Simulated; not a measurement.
# 2H-TaSeTe bilayer (AA) in a perpendicular field, part 2 of 3

Wanted: the out-of-plane response of the 2H-TaSeTe bilayer (AA). A positive field points along +c.

Plane-wave DFT, PBE-D4, built-in PAW.

So far. Step 2 (Relaxing the slab): The lattice constant a goes from 3.722 to 3.549 Å.

## (3) Single point, field 0, start network

A sawtooth potential applies the field, turning back in the middle of the vacuum. With the dipole correction the typed value is the field outside the slab. The induced dipole is small, so the SCF threshold is tight.

The cell differs from the one that the last finished run ended in (c 52.215 → 28.716 Å).

Input file input.yaml:

```yaml
crystal:
  lattice:
    - [3.5493318438, 0.0, 0.0]
    - [-1.7746659219, 3.0738115432, 0.0]
    - [0.0, 0.0, 28.7160326215]
  atoms:
    - { symbol: Te, position: [0.3333333333, 0.6666666667, 0.3134137685] }
    - { symbol: Ta, position: [0.0, 0.0, 0.3800551686] }
    - { symbol: Se, position: [0.3333333333, 0.6666666667, 0.4354361291] }
    - { symbol: Te, position: [0.3333333333, 0.6666666667, 0.5644760581] }
    - { symbol: Ta, position: [0.0, 0.0, 0.6309237345] }
    - { symbol: Se, position: [0.3333333333, 0.6666666667, 0.6865862315] }
kpoints:
  mp_grid: { grid: [12, 12, 1] }
  band_path:
    path: [[0, 0, 0], [0.5, 0, 0], [0.33333333, 0.33333333, 0], [0, 0, 0]]
    npoints: 16
hamiltonian:
  xc: pbe
  dispersion: d4
scf:
  occupations: { method: fermi_dirac, width: 0.02585 }
  convergence: { dr2_threshold: 1.0e-10 }
efield:
  axis: 3
  dipole_correction: true
  ramp_position: 0.97
  ramp_width: 0.06
  amplitude: 0
output:
  dos: { projected: true, e_range: [-6, 5] }
  bader: true
  write_potential: true
  write_density: true
  volumetric_format: npy
  elf: true
```

Started as:

```
$ dft run input.yaml --threads 4 --pin off --max-ram 12288MiB --backend cpu --events-out ev --progress --plain --runs-dir out
```

Numbers of over 12 decimals in the logs are rounded to 6 here.

The log of the run:

```text
[...]
Crystal: 6 atoms, lattice volume = 313.291 Å³
Basis set: ecut = 420 eV, 6077 PW (Γ)
Bands: 54, of which v1, the nominal top of the filled ones, is band 45 counted from 1 (44 counted from 0)
Symmetry: 6 space group operations
[...]
k-points: 19 of 144 (time reversal used)
[...]
SCF iter   1: F=—  HF=-44767.923764 eV  |F-HF|=—  |Δ(HF+E_count)|=         —  Δρ=5.55e-3  dr2=2.60e0  ethr=1.77e-3  p=-0.007 e·Å  D=-4.13e-3 V/Å  ΔV_dip=0.12 eV  dr2_dipole=9.66e-1  V_vac-E_F(+/−)=4.56/4.44 eV  ⟨swp⟩=8.0  Hψ=4080  notcnv=0  defer=2
efield: sawtooth ramp at fractional position 0.9700 (set: `efield.ramp_position`, or a place that a band, a saddle search or an elastic batch's reference lends), width 0.0600; the density the first Hamiltonian is built on has a dipole p = -0.007 e·Å; the dipole correction subtracts the counter field D = -4.13e-3 V/Å, which shifts the + side's vacuum level by +0.12 eV against the − side's; the planar-averaged density in the ramp window peaks in size at 2.3e-5 e/Å³
[...]
SCF iter   2: F=—  HF=-44767.901139 eV  |F-HF|=—  |Δ(HF+E_count)|=   2.26e-2  Δρ=1.69e-3  dr2=4.01e-2  ethr=1.77e-3  p=0.002 e·Å  D=1.13e-3 V/Å  ΔV_dip=-0.03 eV  dr2_dipole=2.18e-2  V_vac-E_F(+/−)=5.02/5.05 eV  ⟨swp⟩=1.6  Hψ=1230  notcnv=0  defer=50
[...]
SCF iter  12: F=-44767.896924 eV  HF=-44767.896924 eV  |F-HF|=1.02e-10  |Δ(HF+E_count)|=  2.18e-11  Δρ=6.18e-8  dr2=2.06e-11  ethr=1.00e-12  p=-0.014 e·Å  D=-8.33e-3 V/Å  ΔV_dip=0.24 eV  dr2_dipole=1.45e-12  V_vac-E_F(+/−)=5.13/4.89 eV  ⟨swp⟩=10.7  Hψ=3050  notcnv=0
SCF 1 converged in 12 iterations: F = -44767.896924 eV  dr2 = 2.06e-11
[...]
NSCF: frozen V_eff on 49 k-points
efield: sawtooth ramp at fractional position 0.9700 (kept from the solve that this one continues, or follows in the run), width 0.0600; the density the first Hamiltonian is built on has a dipole p = -0.014 e·Å; the dipole correction subtracts the counter field D = -8.33e-3 V/Å, which shifts the + side's vacuum level by +0.24 eV against the − side's; the planar-averaged density in the ramp window peaks in size at 1.2e-5 e/Å³
[...]
SCF converged after 12 iterations
Free energy (F): -44767.896924 eV
[...]
Internal energy: -44767.881856 eV  (E = F + TS)
E sigma→0 (E₀):  -44767.889390 eV
Entropy (-TS):   -0.015068 eV (-2.511 meV/atom)
Fermi energy:    2.693601 eV
Dipole field:    D = -0.008332 V/Å  (p = -0.014425 e·Å, saw-weighted, corrected)
Work function:   Φ+ = 5.1265 eV   Φ− = 4.8872 eV
Levels:          The Fermi level and band energies are counted from a zero that moves with the ramp; work functions are not
[...]
--- Band table (eV; the first three rows and the last of 19) ---
  k-point 0: bands = [... 41 lower, 2.2640, 2.2854, 2.2854, 3.1191, 3.5190, 5.7155, 5.7155, 5.7508, ... 5 higher]
  k-point 1: bands = [... 41 lower, 2.1054, 2.1489, 2.1725, 3.0927, 3.4209, 5.4890, 5.5802, 5.7279, ... 5 higher]
  k-point 2: bands = [... 41 lower, 1.8001, 1.9457, 1.9735, 2.8939, 3.0851, 4.9883, 5.2173, 5.5441, ... 5 higher]
  k-point 18: bands = [... 41 lower, -0.1746, 0.8013, 1.3196, 3.1540, 3.2202, 4.5536, 4.5650, 5.5813, ... 5 higher]
--- Bader charges: 6 sites ---
  site symbol  charge [e]  shift [e]
     0     Te     -0.5558     0.0008
     1     Ta      1.3495     0.0034
     2     Se     -0.8101     0.0026
     3     Te     -0.5431     0.0009
     4     Ta      1.3540     0.0034
     5     Se     -0.7945     0.0026
  estimated error of the sums over rays = 8.2e-4 e
```

The job ended after 54 s (4 threads of Arm Neoverse N1, shared host; peak memory 1 GiB).

This step gave:

```
energy at zero smearing        : -44767.8894 eV
work function, upper face      : 5.126 eV
work function, lower face      : 4.887 eV
dipole along the normal        : -0.01442 e·Å
step between the vacuum levels : 0.2393 eV
```

Running mean over a fixed 2.5 Å (it still follows the layers) of the planar mean; the ramp of the sawtooth is left out. Electron's electrostatic potential energy less the Fermi level against z:

```csv
z (Å),electron's electrostatic potential energy less the Fermi level (eV)
4,4.89
5,4.88
6,4.82
7,3.71
8,1.34
9,-1.91
10,-6.16
11,-8.10
12,-6.46
13,-0.880
14,2.15
15,1.61
16,-1.25
17,-5.36
18,-8.07
19,-7.29
20,-1.68
21,2.29
22,4.84
23,5.11
24,5.13
25,5.13
```

The density of states has structure finer than the step of the table below, so its rows give means over 0.25 eV, whole bins alone (the curve runs from -6 to 1.99 eV). Peaks (eV: height): -4.480: 9.47, -3.770: 9.01, -3.410: 15.5, -2.550: 7.93, -1.840: 14.1, -1.310: 9.08, -0.050: 8.88.

The density of states by energy, zero at the Fermi level; means over each step:

```csv
energy (eV),density of states (states/eV a cell)
-5.75,0.0227
-5.50,1.85
-5.25,2.77
-5.00,4.28
-4.75,4.38
-4.50,4.84
-4.25,5.11
-4.00,3.63
-3.75,6.42
-3.50,6.08
-3.25,2.81
-3.00,4.01
-2.75,6.19
-2.50,6.67
-2.25,4.91
-2.00,4.13
-1.75,5.88
-1.50,3.67
-1.25,7.15
-1.00,4.85
-0.75,4.85
-0.50,2.26
-0.25,3.41
0.00,6.77
0.25,3.45
0.50,1.09
0.75,0.354
1.00,0
1.25,0
1.50,0
1.75,0.00651
```

Projected DOS per atom over height of the atomic layer and energy from the Fermi level. Layers: Te Ta Se Te Ta Se from below.

Values in states/eV, 22 rows by 6 columns, each cell a mean:
```
0.06 0.23 0.03 0.08 0.24 0.02
0.00 0.00 0.00 0.00 0.00 0.00
0.00 0.00 0.00 0.00 0.00 0.00
0.00 0.14 0.06 0.02 0.09 0.01
0.09 0.83 0.17 0.11 0.87 0.19
0.36 2.08 0.45 0.39 2.14 0.46
0.20 0.82 0.21 0.20 0.85 0.22
1.00 0.93 0.22 0.99 0.86 0.24
1.36 0.77 0.67 1.50 0.70 0.64
1.21 0.53 0.59 1.09 0.52 0.70
1.25 0.46 0.64 0.99 0.59 0.84
0.61 0.94 1.04 0.62 0.92 1.03
0.74 1.06 1.38 0.76 1.06 1.40
0.77 0.62 1.12 0.70 0.57 1.13
0.60 0.50 0.76 0.59 0.59 0.91
0.76 0.74 1.26 0.90 0.79 1.27
0.76 0.60 0.97 0.69 0.52 0.77
0.90 0.70 0.96 0.89 0.75 1.00
0.52 0.67 0.91 0.62 0.67 0.79
0.52 0.57 0.76 0.59 0.54 0.62
0.32 0.30 0.39 0.35 0.26 0.30
0.00 0.00 0.00 0.00 0.00 0.00
```
Columns: height of the atomic layer (Å) from 9 to 19.7 (not evenly spaced); rows upwards: energy from the Fermi level (eV) from -5.96 to 1.96.

The electronic bands at the labelled points (eV, zero at the Fermi level):

```csv
point,band 41,band 42,band 43,band 44,band 45,band 46,band 47,band 48
Γ,-0.43,-0.43,-0.41,-0.41,0.43,0.83,3.02,3.02
halfway,-1.64,-1.11,-0.81,-0.78,-0.19,-0.09,2.08,2.37
M,-1.85,-1.32,-0.63,-0.58,-0.52,-0.36,2.77,2.78
halfway,-2.30,-2.23,-1.80,-1.29,0.10,0.20,2.43,2.45
K,-3.00,-2.87,-1.89,-1.37,0.46,0.53,1.86,1.87
halfway,-1.64,-1.53,-1.17,-0.87,-0.03,0.02,1.87,2.12
Γ,-0.43,-0.43,-0.41,-0.41,0.43,0.83,3.02,3.02
```

ELF in the ca plane at fractional y = 0.667, with atoms of Te and Se within 0.2 Å of it. It is the smooth field of the valence electrons, not physical close to the nuclei.

Ten even steps from '0' (0.00) to '9' (0.86), each cell a mean:
```
00000000000123444321212343210001234443112123
00000000000011233211211221100000112332122112
00000000002356666531113566531003566665211236
00000000146887556752237889984027865567522478
00000001479985213553258867996138752135532587
00000002589973001453257523897138720014522575
00000002579974002453257635997138730024532576
00000001358986434663248888995127864356632588
00000000024677666742125788762015776666421357
```
Columns run along c (16.0 Å, from fractional 0.13 to 0.69 of the cell), rows up along a (3.5 Å). Atoms in or near the plane, at fractional coordinates: Te at (0.31, 0.33), Se at (0.44, 0.33), Te at (0.56, 0.33).

Valence density in the ca plane at fractional y = 0.667, with atoms of Te and Se within 0.2 Å of it. It is the smooth field of the valence electrons, not physical close to the nuclei.

Values in e/Å³, 5 rows by 16 columns, each cell a mean:
```
 0  0  0  0  0  0  0  0  0  0  0  0  0  0  0  0
 0  0  0  0  0  0  0  0  0  0  0  0  0  0  0  0
 0  0  0  0  0  0  2  5  0  0  6  1  0  1  5  0
 0  0  0  0  0  0  3  8  0  0 14  3  0  2  9  1
 0  0  0  0  0  0  0  1  0  0  1  0  0  0  1  0
```
Columns run along c (16.0 Å, from fractional 0.07 to 0.63 of the cell), rows up along a (3.5 Å). Atoms in or near the plane, at fractional coordinates: Te at (0.31, 0.33), Se at (0.44, 0.33), Te at (0.56, 0.33).

Electrostatic potential energy in the ca plane at fractional y = 0.667, with atoms of Te and Se within 0.2 Å of it. With pseudopotentials it is smooth inside the atoms' cores, unlike the true potential.

Ten even steps from '0' (-16 eV) to '9' (17 eV), each cell a mean:
```
77777777776666555543234566666666665555422345
77777777776666666542124566666666666665421245
77777777776665545543334555666666654455433345
77777777776652001355454211356666510014554542
77777777776521673045552011046665217721455510
77777777766515998035650133026665069970456401
77777777766513996045651022036665149950455400
77777777776640120245553000156665302202555530
77777777776654223554444444566666542235544454
```
Columns run along c (16.0 Å, from fractional 0.13 to 0.69 of the cell; values clipped at the 3rd and 97th percentile), rows up along a (3.5 Å). Atoms in or near the plane, at fractional coordinates: Te at (0.31, 0.33), Se at (0.44, 0.33), Te at (0.56, 0.33).

The work function of the upper face is 5.13 eV.

## (4) Single point, field 0.1 V/Å

Edit input.yaml of step 3 so:

```diff
@@ -26,8 +26,6 @@
   dipole_correction: true
-  ramp_position: 0.97
-  ramp_width: 0.06
-  amplitude: 0
+  ramp_position: 0.9617
+  ramp_width: 0.0703
+  amplitude: 0.1
 output:
-  dos: { projected: true, e_range: [-6, 5] }
-  bader: true
   write_potential: true
@@ -35,2 +33 @@
   volumetric_format: npy
-  elf: true
```

The log of the run:

```text
[...]
Crystal: 6 atoms, lattice volume = 313.291 Å³
Basis set: ecut = 420 eV, 6077 PW (Γ)
Bands: 54, of which v1, the nominal top of the filled ones, is band 45 counted from 1 (44 counted from 0)
Symmetry: 6 space group operations
[...]
k-points: 19 of 144 (time reversal used)
[...]
k-point 0: bands = [... 41 lower, 2.2632, 2.2829, 2.2829, 3.1250, 3.5195, 5.7147, 5.7147, 5.7530, ... 5 higher]
  k-point 1: bands = [... 41 lower, 2.1019, 2.1481, 2.1696, 3.0982, 3.4211, 5.4892, 5.5855, 5.7185, ... 5 higher]
  k-point 2: bands = [... 41 lower, 1.7953, 1.9446, 1.9697, 2.8972, 3.0849, 4.9855, 5.2101, 5.5554, ... 5 higher]
  k-point 18: bands = [... 41 lower, -0.1748, 0.7975, 1.3179, 3.1523, 3.2186, 4.5523, 4.5647, 5.5792, ... 5 higher]
[key lines of the parts left out:]
SCF converged after 13 iterations
Free energy (F): -44767.899433 eV
Fermi energy:    2.693311 eV
Dipole field:    D = 0.037329 V/Å  (p = 0.064630 e·Å, saw-weighted, corrected)
```

It took 42 s on 4 threads; peak memory 0.91 GiB.

The dipole is 0.0646 e·Å, 0.0791 e·Å from its value without field.

## (5) Atoms held, field -0.1 V/Å

Edit input.yaml of step 4 so:

```diff
@@ -28,3 +28,3 @@
   ramp_width: 0.0703
-  amplitude: 0.1
+  amplitude: -0.1
 output:
```

The log of the run:

```text
[...]
Crystal: 6 atoms, lattice volume = 313.291 Å³
Basis set: ecut = 420 eV, 6077 PW (Γ)
Bands: 54, of which v1, the nominal top of the filled ones, is band 45 counted from 1 (44 counted from 0)
Symmetry: 6 space group operations
[...]
k-points: 19 of 144 (time reversal used)
[...]
k-point 0: bands = [... 41 lower, 2.2655, 2.2888, 2.2888, 3.1136, 3.5194, 5.7169, 5.7169, 5.7494, ... 5 higher]
  k-point 1: bands = [... 41 lower, 2.1098, 2.1505, 2.1762, 3.0878, 3.4216, 5.4887, 5.5753, 5.7371, ... 5 higher]
  k-point 2: bands = [... 41 lower, 1.8057, 1.9475, 1.9780, 2.8911, 3.0862, 4.9910, 5.2252, 5.5329, ... 5 higher]
  k-point 18: bands = [... 41 lower, -0.1734, 0.8058, 1.3222, 3.1564, 3.2226, 4.5555, 4.5660, 5.5839, ... 5 higher]
[key lines of the parts left out:]
SCF converged after 14 iterations
Free energy (F): -44767.902319 eV
Fermi energy:    2.694642 eV
Dipole field:    D = -0.053983 V/Å  (p = -0.093464 e·Å, saw-weighted, corrected)
```

The job ended after 42 s (4 threads; peak memory 0.91 GiB).

The dipole is -0.0935 e·Å, -0.0790 e·Å from its value without field.

## (6) Single point, field 0.5 V/Å

Edit input.yaml of step 5 so:

```diff
@@ -26,5 +26,5 @@
   dipole_correction: true
-  ramp_position: 0.9617
-  ramp_width: 0.0703
-  amplitude: -0.1
+  ramp_position: 0.9048
+  ramp_width: 0.1841
+  amplitude: 0.5
 output:
```

The log of the run:

```text
[...]
Crystal: 6 atoms, lattice volume = 313.291 Å³
Basis set: ecut = 420 eV, 6077 PW (Γ)
Bands: 54, of which v1, the nominal top of the filled ones, is band 45 counted from 1 (44 counted from 0)
Symmetry: 6 space group operations
[...]
k-points: 19 of 144 (time reversal used)
[...]
k-point 0: bands = [... 41 lower, 2.2474, 2.2637, 2.2637, 3.1356, 3.5115, 5.6669, 5.6998, 5.6998, ... 5 higher]
  k-point 1: bands = [... 41 lower, 2.0791, 2.1326, 2.1484, 3.1074, 3.4120, 5.4644, 5.5807, 5.6270, ... 5 higher]
  k-point 2: bands = [... 41 lower, 1.7676, 1.9293, 1.9441, 2.8992, 3.0740, 4.9515, 5.1669, 5.5702, ... 5 higher]
  k-point 18: bands = [... 41 lower, -0.1833, 0.7708, 1.3023, 3.1341, 3.2022, 4.5366, 4.5533, 5.5580, ... 5 higher]
[key lines of the parts left out:]
SCF converged after 14 iterations
Free energy (F): -44767.988590 eV
Fermi energy:    2.681392 eV
Dipole field:    D = 0.220232 V/Å  (p = 0.381300 e·Å, saw-weighted, corrected)
```

It took 39 s on 4 threads; peak memory 0.9 GiB; 2.5 min of CPU time.

The dipole is 0.381 e·Å, 0.396 e·Å from its value without field.

## (7) Single point, field -0.3 V/Å

Edit input.yaml of step 6 so:

```diff
@@ -26,6 +26,8 @@
   dipole_correction: true
-  ramp_position: 0.9048
-  ramp_width: 0.1841
-  amplitude: 0.5
+  ramp_position: 0.9592
+  ramp_width: 0.0753
+  amplitude: -0.3
 output:
+  dos: { projected: true, e_range: [-6, 5] }
+  bader: true
   write_potential: true
@@ -33 +35,2 @@
   volumetric_format: npy
+  elf: true
```

The log of the run:

```text
[...]
Crystal: 6 atoms, lattice volume = 313.291 Å³
Basis set: ecut = 420 eV, 6077 PW (Γ)
Bands: 54, of which v1, the nominal top of the filled ones, is band 45 counted from 1 (44 counted from 0)
Symmetry: 6 space group operations
[...]
k-points: 19 of 144 (time reversal used)
[...]
k-point 18: bands = [... 41 lower, -0.1736, 0.8109, 1.3244, 3.1573, 3.2237, 4.5556, 4.5644, 5.5848, ... 5 higher]
--- Bader charges: 6 sites ---
  site symbol  charge [e]  shift [e]
     0     Te     -0.5384     0.0008
     1     Ta      1.3505     0.0034
     2     Se     -0.8106     0.0026
     3     Te     -0.5434     0.0009
     4     Ta      1.3523     0.0034
     5     Se     -0.8104     0.0026
  estimated error of the sums over rays = 8.1e-4 e
[key lines of the parts left out:]
SCF converged after 14 iterations
Free energy (F): -44767.936818 eV
Fermi energy:    2.692967 eV
Dipole field:    D = -0.145277 V/Å  (p = -0.251526 e·Å, saw-weighted, corrected)
```

Elapsed: 58 s, on 4 threads; peak memory 1 GiB; 3.8 min of CPU time.

The dipole is -0.252 e·Å, -0.237 e·Å from its value without field.

## (8) Response, atoms held

This step: plane-wave DFT, PBE-D4, built-in PAW; response to a field along the normal, atoms held.

The dipoles give the slope, and the difference of two potentials shows where the field is screened.

This step gave:

| Quantity | Value |
| --- | --- |
| equivalent conductor thickness p/(ε₀AE) | 13.11 Å |
| distance between the outer atoms | 10.72 Å |

The dipole of the cell by applied field:

```csv
applied field (V/Å),dipole of the cell (e·Å)
-0.300,-0.252
-0.100,-0.0935
0.000,-0.0144
0.100,0.0646
0.500,0.381
```

Local field over the applied field, running mean. From the potentials at -0.1 and 0.1 V/Å; running mean over 2.5 Å. The local field over applied field by z:

```csv
z (Å),local field over applied field
5,0.991
6,0.939
7,0.723
8,0.383
9,0.104
10,0.0338
11,0.0179
12,-0.00138
13,-6.5e-4
14,-0.00130
15,-0.00338
16,-0.00835
17,1.4e-4
18,0.0119
19,0.0508
20,0.223
21,0.569
22,0.875
23,0.982
24,0.998
```

The induced electron density oscillates, so the rows of the table below give means over windows of 1 Å about each position, cut where the curve ends. Its maxima inside the range that stand out by 2 % of the span (Å: e/Å³ per V/Å): 7.8: 0.00339, 10.9: 0.00169, 12.7: 1.8e-4, 15.0: 1.6e-4, 16.9: 2.3e-4, 18.7: 0.00103. Its minima: 10.3: -0.00112, 11.7: -3.3e-4, 13.5: -1.4e-4, 16.0: -1.8e-4, 18.1: -9.0e-4, 20.8: -0.00364.

Electrons, planar mean, per unit field. The induced electron density by z; means over each step:

```csv
z (Å),induced electron density (e/Å³ per V/Å)
5,4.7e-5
6,3.5e-4
7,0.00181
8,0.00255
9,7.8e-4
10,-5.2e-4
11,6.5e-4
12,-1.7e-4
13,3.3e-5
14,-4.3e-5
15,1.2e-4
16,-9.5e-5
17,7.5e-5
18,-3.8e-4
19,6.2e-5
20,-0.00147
21,-0.00294
22,-7.5e-4
23,-9.7e-5
24,-9.7e-6
```

By hand: between -0.1 and 0.1 V/Å the dipole changes by 0.1581 e·Å, a slope of 0.7905 e·Å²/V. A perfect conductor of thickness t has p = ε₀AEt, so t = 180.95 × 0.7905 / 10.910 = 13.11 Å (e/ε₀ = 180.95 V·Å, A in Å²).

The induced dipole is that of a conductor 13.11 Å thick.

[end of part 2 of 3]

[Logs are printed without paths, hosts, clocks, repeated set-up lines and the standing remarks that a program may print on its own settings, such as how far it seeks lower states.]

[Hosts, paths, dates, database ids (printed as entryN), source tags and the programs' standing remarks are cut or masked in the printed files.]

[Maps of the electrostatic potential energy from the program leave out the sawtooth potential of an applied field or a dipole correction, so their vacuum need not be flat; planar profiles and work functions include it.]

[The density of states shown here was stored with 400 of the rows of the run's finer table, so its peaks can read low, often by over a quarter, or be missed, and its means over a window can be off by a tenth or more.]
